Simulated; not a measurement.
System: Te2Pt (1T monolayer).

The cell holds 3 atoms: 1 Pt and 2 Te. Cell: a = 4.027 Å, b = 4.027 Å, c = 28.700 Å, α = 90.0°, β = 90.0°, γ = 120.0°. Vacuum lies along c.

```
Pt Te
1.0
     4.02671    0.00000    0.00000
    -2.01336    3.48724    0.00000
     0.00000    0.00000   28.70000
Pt Te
1 2
Direct
  0.00000 0.00000 0.50000
  0.33333 0.66667 0.54832
  0.66667 0.33333 0.45168
```

The structure was relaxed with PBE. The runs that relaxed it are not among those shown. Spin-orbit coupling is left out unless a run names it.

Gaps computed with an electronic-structure code without a self-energy: PBE 0.80 eV, PBE+SOC 0.42 eV and PBE0 1.71 eV.

**Question.** What gap should G0W0 on PBE give (6×6×1 mesh, 781 empty bands, screening to 90 eV, PAW set soft_1 files)?

About 1.62 eV: on its mesh the run moves the gap from 1.00 eV by +0.62 eV. Among the scalar-relativistic levels given, PBE0 is nearest (+0.09 eV). Spin-orbit coupling is not in that value; its −0.38 eV at the PBE level would bring it to about 1.23 eV. Bands and cutoff are finite, so the gap is not at the basis limit. The miss can reach some tenths of an eV and take either sign; the mesh is an error of its own. The mesh in the plane is coarse for a sheet; gap and any exciton binding can still move on denser ones. The runs have no spin polarisation. For a closed low-spin shell that is the natural state; where a d or f shell is open it is a constraint, and the gap is then not the crystal's own. With d states at the gap, one-shot GW leans hard on its start. The many-body steps are scalar-relativistic: spin-orbit coupling is not in them.

Measured cost of this study's runs, whether or not they are used above (Te2Pt, 3 atoms, cutoff 420 eV), all on 4 threads of Arm Neoverse V1, shared host:

| run | level | k-mesh | empty bands | screening cutoff | frequencies | wall time |
| --- | --- | --- | --- | --- | --- | --- |
| SCF and bands | PBE | 6×6×1 | – | – | – | 4.2 s |
| G0W0 | PBE | 6×6×1 | 781 | 90 eV | contour deformation | 11 min |
| SCF and bands | PBE, spin-orbit | 6×6×1 | – | – | – | 52 s |
| SCF and bands | PBE0 | 3×3×1 | – | – | – | 62 s |

[Paths, hosts, dates, memory and timing lines, banners, echoed tables and standing remarks are left out of the program output.]

[Logs are printed without paths, hosts, clocks, repeated set-up lines and the standing remarks that a program may print on its own settings, such as how far it seeks lower states.]

[Runs of the session that timed out or met a known fault of the program may be left out.]

[Cells called generated may have been cut or substituted from an entry of the Crystallography Open Database or the Materials Project.]

[Hosts, paths, dates, database ids (printed as entryN), source tags and the programs' standing remarks are cut or masked in the printed files.]
